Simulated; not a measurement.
Records of electronic-structure calculations. Some values are withheld and marked by numbers in brackets.

### The 1T-IrS2 monolayer under a gate

The cell holds 3 atoms: 2 S and 1 Ir. Cell: a = 3.530 Å, b = 3.530 Å, c = 35.019 Å, α = 90.0°, β = 90.0°, γ = 120.0°. Vacuum lies along c.

```xyz
3
Lattice="3.5304 0.0000 0.0000 -1.7652 3.0574 0.0000 0.0000 0.0000 35.0187" Properties=species:S:1:pos:R:3
S     1.7652    1.0191   16.3000
Ir    0.0000    0.0000   17.5093
S     0.0000    2.0383   18.7187
```

| Quantity | Value |
| --- | --- |
| method | plane-wave DFT, PBE-D3(BJ), built-in PAW (and 1 further level or step) |
| program | unnamed code |
| settings of one run | cutoff 420 eV, 48×48×1 k-mesh, Fermi-Dirac occupations, smearing width 0.02585 eV, 1 layers, stack 1T-IrS2 monolayer, gates one, above, added electrons 0, PAW set soft 2, distance from the layer to a gate 6 Å |
| cost | 10 runs, 12 min in all on 4 threads of Arm Neoverse V1, shared host (the runs of this entry) |
| notes | The program’s warnings: xc potential rough in thin density. The first relaxation ran with spin and lost its moment, and the later runs have none; other magnetic states were not tried. Spin-orbit coupling is left out, which matters for the bands of elements this heavy. |
| gap with uncharged gates | none |
| gate voltage at 10×10¹³ holes per cm² | [1] |
| gate voltage at 10×10¹³ electrons per cm² | +8.70 V |
| total capacitance near 6.5×10¹³ holes per cm² | 1.74 µF/cm² |

Q: Give the missing entries.

[1] gate voltage at 10×10¹³ holes per cm² (1T-IrS2 monolayer): -9.15 V. Putting 10×10¹³ holes per cm² on the layer takes -9.15 V on the gate; how far the Fermi level moves against the bands is taken for single layers without spin and with an even electron count alone.

[Logs are printed without paths, hosts, clocks, repeated set-up lines and the standing remarks that a program may print on its own settings, such as how far it seeks lower states.]

[Hosts, paths, dates, database ids (printed as entryN), source tags and the programs' standing remarks are cut or masked in the printed files.]

[Maps of the electrostatic potential energy from the program leave out the sawtooth potential of an applied field or a dipole correction, so their vacuum need not be flat; planar profiles and work functions include it.]
